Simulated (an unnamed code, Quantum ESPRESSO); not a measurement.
# Band offsets of the CuI/MgSe(110) superlattice, 5 + 5 layers, a = 5.914 Å, part 5 of 8

Aim: valence and conduction offsets of the CuI/MgSe(110) superlattice, 5 + 5 layers, a = 5.914 Å from the line-up of mean potentials.

Quantum ESPRESSO 7.5; plane-wave DFT, LDA, GBRV ultrasoft pseudopotentials; cross-check by the unnamed code with PAW datasets.

So far. Step 3 (SCF with pw.x of bulk CuI): The run needed 19 iterations to bring the estimated error under 1e-07 Ry.

## (8) Band structure of bulk MgSe

b.bands.in reads:

```
&control
  prefix = 'b.bands'
  outdir = './out'
  pseudo_dir = './pseudo'
  calculation = 'bands'
/
&system
  ibrav = 0
  nat = 4
  ntyp = 2
  ecutwfc = 40
  ecutrho = 200
  occupations = 'smearing'
  smearing = 'fd'
  degauss = 0.002
  nbnd = 24
/
&electrons
  conv_thr = 1e-07
  mixing_beta = 0.5
  electron_maxstep = 120
/
ATOMIC_SPECIES
  Mg  24.3050  mg_lda_v1.4.uspp.F.UPF
  Se  78.9710  se_lda_v1.uspp.F.UPF
CELL_PARAMETERS angstrom
  5.91400000000000 0.00000000000000 0.00000000000000
  0.00000000000000 4.18182950393724 0.00000000000000
  0.00000000000000 0.00000000000000 4.18182950393724
ATOMIC_POSITIONS crystal
  Mg  0.000000000000 0.000000000000 0.000000000000
  Se  0.250000000000 0.500000000000 0.000000000000
  Mg  0.500000000000 0.500000000000 0.500000000000
  Se  0.750000000000 0.000000000000 0.500000000000
K_POINTS crystal_b
6
  0.0000000000 0.0000000000 0.0000000000 20
  1.0000000000 0.0000000000 0.0000000000 1
  0.0000000000 0.0000000000 0.0000000000 20
  0.5000000000 0.0000000000 0.5000000000 1
  0.0000000000 0.0000000000 0.0000000000 20
  0.0000000000 0.5000000000 0.5000000000 1
```

Run with:

```sh
cp -r out/b.save out/b.bands.save
cp out/b.xml out/b.bands.xml
OMP_NUM_THREADS=1 mpirun -n 4 pw.x -nk 4 -in b.bands.in > b.bands.out
```

The program printed:

```text
[banner, memory and clock lines left out]
Program PWSCF v.7.5 starts

          URL

     Atomic positions and unit cell read from directory:
     ./out/b.bands.save/

     Found identity + ( -0.5000 -0.5000 -0.5000) symmetry
     This is a supercell, fractional translations are disabled
     Message from routine setup:
     using ibrav=0 with symmetry is DISCOURAGED, use correct ibrav instead

     G-vector sticks info

     bravais-lattice index     =            0
     lattice parameter (alat)  =      11.1758  a.u.
     unit-cell volume          =     697.9279 (a.u.)^3
     number of atoms/cell      =            4
     number of atomic types    =            2
     number of electrons       =        32.00
     number of Kohn-Sham states=           24
     kinetic-energy cutoff     =      40.0000  Ry
     charge density cutoff     =     200.0000  Ry
     Exchange-correlation= SLA  PZ   NOGX NOGC
                           (   1   1   0   0   0   0   0)

     celldm(1)=  11.175840  celldm(2)=   0.000000  celldm(3)=   0.000000
     celldm(4)=   0.000000  celldm(5)=   0.000000  celldm(6)=   0.000000

     crystal axes: (cart. coord. in units of alat)
               a(1) = (   1.000000   0.000000   0.000000 )
               a(2) = (   0.000000   0.707107   0.000000 )
               a(3) = (   0.000000   0.000000   0.707107 )

     reciprocal axes: (cart. coord. in units 2 pi/alat)
               b(1) = (  1.000000  0.000000  0.000000 )
               b(2) = (  0.000000  1.414214  0.000000 )
               b(3) = (  0.000000  0.000000  1.414214 )

     PseudoPot. # 1 for Mg read from file:
     ./pseudo/mg_lda_v1.4.uspp.F.UPF
     Pseudo is Ultrasoft, Zval = 10.0
     Generated by new atomic code, or converted to UPF format
     Using radial grid of  821 points,  7 beta functions with:
                l(1) =   0
                l(2) =   0
                l(3) =   0
                l(4) =   1
                l(5) =   1
                l(6) =   2
                l(7) =   2
     Q(r) pseudized with  8 coefficients,  rinner =    1.200   1.200   1.200
                                                       1.200   1.200

     PseudoPot. # 2 for Se read from file:
     ./pseudo/se_lda_v1.uspp.F.UPF
     Pseudo is Ultrasoft + core correction, Zval =  6.0
     Generated by new atomic code, or converted to UPF format
     Using radial grid of  877 points,  6 beta functions with:
                l(1) =   0
                l(2) =   0
                l(3) =   1
                l(4) =   1
                l(5) =   2
                l(6) =   2
     Q(r) pseudized with  8 coefficients,  rinner =    1.300   1.300   1.300
                                                       1.300   1.300

     atomic species   valence    mass     pseudopotential
     Mg               10.00    24.30500     Mg( 1.00)
     Se                6.00    78.97100     Se( 1.00)

      8 Sym. Ops. (no inversion) found

   Cartesian axes

     site n.     atom                  positions (alat units)
         1        Mg     tau(   1) = (   0.0000000   0.0000000   0.0000000  )
         2        Se     tau(   2) = (   0.2500000   0.3535534   0.0000000  )
         3        Mg     tau(   3) = (   0.5000000   0.3535534   0.3535534  )
         4        Se     tau(   4) = (   0.7500000   0.0000000   0.3535534  )

     number of k points=    63  Fermi-Dirac smearing, width (Ry)=  0.0020
                       cart. coord. in units 2pi/alat
        k(    1) = (   0.0000000   0.0000000   0.0000000), wk =   0.0317460
        k(    2) = (   0.0500000   0.0000000   0.0000000), wk =   0.0317460
        k(    3) = (   0.1000000   0.0000000   0.0000000), wk =   0.0317460
        k(    4) = (   0.1500000   0.0000000   0.0000000), wk =   0.0317460
        k(    5) = (   0.2000000   0.0000000   0.0000000), wk =   0.0317460
        k(    6) = (   0.2500000   0.0000000   0.0000000), wk =   0.0317460
        k(    7) = (   0.3000000   0.0000000   0.0000000), wk =   0.0317460
        k(    8) = (   0.3500000   0.0000000   0.0000000), wk =   0.0317460
        k(    9) = (   0.4000000   0.0000000   0.0000000), wk =   0.0317460
        k(   10) = (   0.4500000   0.0000000   0.0000000), wk =   0.0317460
        k(   11) = (   0.5000000   0.0000000   0.0000000), wk =   0.0317460
        k(   12) = (   0.5500000   0.0000000   0.0000000), wk =   0.0317460
        k(   13) = (   0.6000000   0.0000000   0.0000000), wk =   0.0317460
        k(   14) = (   0.6500000   0.0000000   0.0000000), wk =   0.0317460
        k(   15) = (   0.7000000   0.0000000   0.0000000), wk =   0.0317460
        k(   16) = (   0.7500000   0.0000000   0.0000000), wk =   0.0317460
        k(   17) = (   0.8000000   0.0000000   0.0000000), wk =   0.0317460
        k(   18) = (   0.8500000   0.0000000   0.0000000), wk =   0.0317460
        k(   19) = (   0.9000000   0.0000000   0.0000000), wk =   0.0317460
        k(   20) = (   0.9500000   0.0000000   0.0000000), wk =   0.0317460
        k(   21) = (   1.0000000   0.0000000   0.0000000), wk =   0.0317460
        k(   22) = (   0.0000000   0.0000000   0.0000000), wk =   0.0317460
        k(   23) = (   0.0250000   0.0000000   0.0353553), wk =   0.0317460
        k(   24) = (   0.0500000   0.0000000   0.0707107), wk =   0.0317460
        k(   25) = (   0.0750000   0.0000000   0.1060660), wk =   0.0317460
        k(   26) = (   0.1000000   0.0000000   0.1414214), wk =   0.0317460
        k(   27) = (   0.1250000   0.0000000   0.1767767), wk =   0.0317460
        k(   28) = (   0.1500000   0.0000000   0.2121320), wk =   0.0317460
        k(   29) = (   0.1750000   0.0000000   0.2474874), wk =   0.0317460
        k(   30) = (   0.2000000   0.0000000   0.2828427), wk =   0.0317460
        k(   31) = (   0.2250000   0.0000000   0.3181981), wk =   0.0317460
        k(   32) = (   0.2500000   0.0000000   0.3535534), wk =   0.0317460
        k(   33) = (   0.2750000   0.0000000   0.3889087), wk =   0.0317460
        k(   34) = (   0.3000000   0.0000000   0.4242641), wk =   0.0317460
        k(   35) = (   0.3250000   0.0000000   0.4596194), wk =   0.0317460
        k(   36) = (   0.3500000   0.0000000   0.4949747), wk =   0.0317460
        k(   37) = (   0.3750000   0.0000000   0.5303301), wk =   0.0317460
        k(   38) = (   0.4000000   0.0000000   0.5656854), wk =   0.0317460
        k(   39) = (   0.4250000   0.0000000   0.6010408), wk =   0.0317460
        k(   40) = (   0.4500000   0.0000000   0.6363961), wk =   0.0317460
        k(   41) = (   0.4750000   0.0000000   0.6717514), wk =   0.0317460
        k(   42) = (   0.5000000   0.0000000   0.7071068), wk =   0.0317460
        k(   43) = (   0.0000000   0.0000000   0.0000000), wk =   0.0317460
[...]
k = 0.3500 0.0000 0.4950 (  2980 PWs)   bands (ev):

   -70.7585 -70.7584 -38.1952 -38.1950 -38.1942 -38.1941 -38.1939 -38.1939
    -8.4272  -8.2572  -0.2524   0.0221   1.8914   2.2927   2.5480   2.5480
     6.9842   7.6060   8.9414   9.9126   9.9126  10.3463  10.5418  11.0445

          k = 0.3750 0.0000 0.5303 (  2974 PWs)   bands (ev):

   -70.7585 -70.7584 -38.1952 -38.1951 -38.1941 -38.1941 -38.1940 -38.1939
    -8.3893  -8.2678  -0.3127  -0.1223   2.0382   2.3446   2.5276   2.5276
     6.9733   7.4856   9.0194   9.8515   9.8515  10.1538  10.6650  11.1663

          k = 0.4000 0.0000 0.5657 (  2980 PWs)   bands (ev):

   -70.7585 -70.7584 -38.1953 -38.1952 -38.1941 -38.1941 -38.1940 -38.1940
    -8.3565  -8.2768  -0.3650  -0.2430   2.1771   2.3901   2.5104   2.5104
     6.9593   7.3261   9.1636   9.7982   9.7982   9.9926  10.7595  11.1943

          k = 0.4250 0.0000 0.6010 (  2979 PWs)   bands (ev):

   -70.7585 -70.7584 -38.1953 -38.1952 -38.1941 -38.1940 -38.1940 -38.1940
    -8.3296  -8.2839  -0.4073  -0.3385   2.2993   2.4276   2.4967   2.4967
     6.9454   7.1680   9.3374   9.7549   9.7549   9.8647  10.8258  11.1398

          k = 0.4500 0.0000 0.6364 (  2971 PWs)   bands (ev):

   -70.7585 -70.7584 -38.1953 -38.1953 -38.1941 -38.1940 -38.1940 -38.1940
    -8.3097  -8.2891  -0.4383  -0.4077   2.3955   2.4556   2.4868   2.4868
     6.9340   7.0381   9.5094   9.7230   9.7230   9.7720  10.8682  11.0390

          k = 0.4750 0.0000 0.6718 (  2974 PWs)   bands (ev):

   -70.7585 -70.7584 -38.1953 -38.1953 -38.1941 -38.1940 -38.1940 -38.1940
    -8.2974  -8.2923  -0.4573  -0.4496   2.4574   2.4729   2.4808   2.4808
     6.9266   6.9534   9.6439   9.7035   9.7035   9.7157  10.8913  10.9407

          k = 0.5000 0.0000 0.7071 (  2952 PWs)   bands (ev):

   -70.7585 -70.7584 -38.1953 -38.1953 -38.1941 -38.1940 -38.1940 -38.1940
    -8.2933  -8.2933  -0.4636  -0.4636   2.4788   2.4788   2.4788   2.4788
     6.9241   6.9241   9.6969   9.6969   9.6969   9.6969  10.8986  10.8986

          k = 0.0000 0.0000 0.0000 (  2983 PWs)   bands (ev):

   -70.7585 -70.7584 -38.1953 -38.1944 -38.1944 -38.1938 -38.1938 -38.1937
    -8.8739  -8.1039  -0.1811   1.7109   1.7109   2.8548   2.8549   2.8549
     5.3053   6.1038   7.6071   9.8944   9.8944   9.8944  13.1583  13.1583

          k = 0.0000 0.0354 0.0354 (  2975 PWs)   bands (ev):

   -70.7585 -70.7584 -38.1953 -38.1944 -38.1944 -38.1938 -38.1938 -38.1937
    -8.8698  -8.1037  -0.1739   1.6945   1.7021   2.8061   2.8457   2.8457
     5.3643   6.1353   7.6399   9.8644   9.9135   9.9135  13.0429  13.1685

          k = 0.0000 0.0707 0.0707 (  2961 PWs)   bands (ev):

   -70.7585 -70.7584 -38.1953 -38.1944 -38.1944 -38.1938 -38.1938 -38.1938
    -8.8573  -8.1032  -0.1523   1.6467   1.6771   2.6728   2.8188   2.8188
     5.5280   6.2284   7.7366   9.7782   9.9702   9.9702  12.7471  13.1992

          k = 0.0000 0.1061 0.1061 (  2961 PWs)   bands (ev):

   -70.7585 -70.7584 -38.1953 -38.1944 -38.1944 -38.1938 -38.1938 -38.1938
    -8.8368  -8.1026  -0.1168   1.5713   1.6392   2.4821   2.7753   2.7754
     5.7670   6.3783   7.8936   9.6455  10.0632  10.0632  12.3587  13.0175

          k = 0.0000 0.1414 0.1414 (  2965 PWs)   bands (ev):

   -70.7585 -70.7584 -38.1952 -38.1944 -38.1944 -38.1939 -38.1938 -38.1938
    -8.8086  -8.1017  -0.0682   1.4740   1.5932   2.2594   2.7175   2.7175
     6.0522   6.5783   8.1049   9.4788  10.1900  10.1901  11.9393  12.5528

          k = 0.0000 0.1768 0.1768 (  2951 PWs)   bands (ev):

   -70.7585 -70.7584 -38.1952 -38.1945 -38.1944 -38.1940 -38.1938 -38.1938
    -8.7731  -8.1007  -0.0077   1.3616   1.5443   2.0220   2.6476   2.6476
     6.3598   6.8190   8.3639   9.2900  10.3480  10.3480  11.5266  12.0347

          k = 0.0000 0.2121 0.2121 (  2969 PWs)   bands (ev):

   -70.7585 -70.7584 -38.1952 -38.1945 -38.1944 -38.1941 -38.1939 -38.1939
    -8.7310  -8.0998   0.0624   1.2414   1.4974   1.7809   2.5685   2.5685
     6.6676   7.0890   8.6636   9.0902  10.5340  10.5340  11.1474  11.5330

          k = 0.0000 0.2475 0.2475 (  2977 PWs)   bands (ev):

   -70.7585 -70.7584 -38.1951 -38.1945 -38.1944 -38.1942 -38.1939 -38.1939
    -8.6831  -8.0989   0.1385   1.1217   1.4566   1.5431   2.4831   2.4831
     6.9506   7.3713   8.8899   8.9965  10.7447  10.7448  10.8270  11.0688

          k = 0.0000 0.2828 0.2828 (  2975 PWs)   bands (ev):

   -70.7585 -70.7584 -38.1951 -38.1946 -38.1944 -38.1943 -38.1940 -38.1939
    -8.6304  -8.0982   0.2133   1.0131   1.3131   1.4251   2.3940   2.3940
     7.1760   7.6391   8.7006   9.3534  10.5938  10.6708  10.9772  10.9772

          k = 0.0000 0.3182 0.3182 (  2967 PWs)   bands (ev):

   -70.7585 -70.7584 -38.1951 -38.1946 -38.1944 -38.1943 -38.1940 -38.1940
    -8.5738  -8.0977   0.2733   0.9319   1.0938   1.4054   2.3037   2.3037
     7.3054   7.8460   8.5343   9.7144  10.3857  10.4794  10.6853  11.2283

          k = 0.0000 0.3536 0.3536 (  2971 PWs)   bands (ev):

   -70.7585 -70.7584 -38.1951 -38.1946 -38.1946 -38.1943 -38.1940 -38.1940
    -8.5146  -8.0976   0.2975   0.8875   0.9004   1.3987   2.2147   2.2147
     7.3151   7.9272   8.3948   9.9462  10.2785  10.4401  10.5067  11.4955

          k = 0.0000 0.3889 0.3889 (  2975 PWs)   bands (ev):

   -70.7585 -70.7584 -38.1951 -38.1947 -38.1946 -38.1943 -38.1941 -38.1941
    -8.4542  -8.0977   0.2733   0.6958   0.9319   1.4054   2.1288   2.1288
     7.2208   7.8460   8.2717   9.7144  10.3857  10.6726  10.6853  11.7762

          k = 0.0000 0.4243 0.4243 (  2987 PWs)   bands (ev):

   -70.7585 -70.7584 -38.1951 -38.1948 -38.1946 -38.1943 -38.1941 -38.1941
    -8.3940  -8.0982   0.2133   0.5202   1.0131   1.4251   2.0479   2.0479
     7.0641   7.6391   8.1534   9.3534  10.6708  10.9475  11.0858  12.0679

          k = 0.0000 0.4596 0.4596 (  2977 PWs)   bands (ev):

   -70.7585 -70.7584 -38.1951 -38.1949 -38.1945 -38.1943 -38.1942 -38.1942
    -8.3356  -8.0989   0.1385   0.3618   1.1216   1.4566   1.9734   1.9734
     6.8822   7.3713   8.0385   8.9965  11.0688  11.2944  11.5069  12.3679

          k = 0.0000 0.4950 0.4950 (  2981 PWs)   bands (ev):

   -70.7585 -70.7584 -38.1952 -38.1950 -38.1945 -38.1943 -38.1942 -38.1942
    -8.2806  -8.0998   0.0624   0.2217   1.2414   1.4974   1.9065   1.9065
     6.6992   7.0890   7.9312   8.6636  11.5330  11.6826  11.9258  12.6729

          k = 0.0000 0.5303 0.5303 (  2979 PWs)   bands (ev):

   -70.7585 -70.7584 -38.1952 -38.1951 -38.1945 -38.1943 -38.1943 -38.1942
    -8.2306  -8.1007  -0.0077   0.1011   1.3616   1.5443   1.8484   1.8484
     6.5295   6.8190   7.8357   8.3639  12.0347  12.0880  12.3279  12.9783

          k = 0.0000 0.5657 0.5657 (  3002 PWs)   bands (ev):

   -70.7585 -70.7584 -38.1953 -38.1952 -38.1944 -38.1943 -38.1943 -38.1943
    -8.1872  -8.1017  -0.0682   0.0009   1.4740   1.5932   1.7997   1.7997
     6.3821   6.5783   7.7551   8.1049  12.4894  12.5528  12.6980  13.2769

          k = 0.0000 0.6010 0.6010 (  2998 PWs)   bands (ev):

   -70.7585 -70.7584 -38.1953 -38.1953 -38.1944 -38.1943 -38.1943 -38.1943
    -8.1517  -8.1026  -0.1168  -0.0781   1.5713   1.6392   1.7612   1.7612
     6.2627   6.3783   7.6910   7.8935  12.8635  13.0176  13.0642  13.5569

          k = 0.0000 0.6364 0.6364 (  3002 PWs)   bands (ev):

   -70.7585 -70.7584 -38.1953 -38.1953 -38.1944 -38.1943 -38.1943 -38.1943
    -8.1254  -8.1032  -0.1523  -0.1351   1.6467   1.6771   1.7334   1.7334
     6.1751   6.2284   7.6446   7.7366  13.1800  13.2660  13.5328  13.7981

          k = 0.0000 0.6718 0.6718 (  3024 PWs)   bands (ev):

   -70.7585 -70.7584 -38.1953 -38.1953 -38.1944 -38.1943 -38.1943 -38.1943
    -8.1093  -8.1037  -0.1739  -0.1696   1.6945   1.7021   1.7165   1.7165
     6.1217   6.1353   7.6165   7.6399  13.3989  13.4241  13.8910  13.9691

          k = 0.0000 0.7071 0.7071 (  3048 PWs)   bands (ev):

   -70.7585 -70.7584 -38.1953 -38.1953 -38.1944 -38.1943 -38.1943 -38.1943
    -8.1039  -8.1039  -0.1811  -0.1811   1.7109   1.7109   1.7109   1.7109
     6.1038   6.1038   7.6071   7.6071  13.4784  13.4784  14.0323  14.0323

     XML data file, pseudopotentials, collected wavefunctions

```

Read from the output:

| Property | Result |
| --- | --- |
| valence top, on the run's zero | 2.855 eV |
| conduction bottom, on the run's zero | 5.305 eV |
| gap by band count | 2.450 eV |

Band numbers count within the set of bands kept for display; the cell holds two formula units, so the X point along 001 folds onto the zone centre. The electronic bands at the labelled points (eV, zero at the Fermi level, which the smearing puts inside the gap; v1 is the highest filled band, c1 the lowest empty one):

| point | v4 | v3 | v2 | v1 | c1 | c2 | c3 | c4 |
| --- | --- | --- | --- | --- | --- | --- | --- | --- |
| L | -1.39 | -1.39 | -1.39 | -1.39 | 3.05 | 3.05 | 5.83 | 5.83 |
| halfway | -2.48 | -1.81 | -1.22 | -1.22 | 3.02 | 3.46 | 5.27 | 6.06 |
| Γ | -2.16 | -1.02 | -1.02 | -1.02 | 1.43 | 2.23 | 3.74 | 6.02 |
| halfway | -2.97 | -2.47 | -1.66 | -1.66 | 3.44 | 4.06 | 4.52 | 6.08 |
| X | -2.16 | -2.16 | -2.16 | -2.16 | 2.23 | 2.23 | 3.74 | 3.74 |

## (9) Electrostatic potential of bulk MgSe

b.pot.in reads:

```
&inputpp
  prefix = 'b'
  outdir = './out'
  filplot = 'b.pot.dat'
  plot_num = 11
/
```

Run with:

```sh
OMP_NUM_THREADS=1 mpirun -n 4 pp.x -in b.pot.in > b.pot.out
```

## (10) Macroscopic average of bulk MgSe

b.avg.in reads:

```
1
b.pot.dat
1.0
40
3
7.9025124623
```

Run with:

```sh
OMP_NUM_THREADS=1 average.x < b.avg.in > b.avg.out
```

This step gave:

* average.x's running mean over the crystal, on the run's own zero: 1.102 eV
* mean potential by an exact Fourier window over the crystal, on the run's own zero: 1.102 eV

[end of part 5 of 8]

[Logs are printed without paths, hosts, clocks, repeated set-up lines and the standing remarks that a program may print on its own settings, such as how far it seeks lower states.]

[Hosts, paths, dates, database ids (printed as entryN), source tags and the programs' standing remarks are cut or masked in the printed files.]

[Maps of the electrostatic potential energy from the unnamed code leave out the sawtooth potential of an applied field or a dipole correction, so their vacuum need not be flat; planar profiles and work functions include it.]
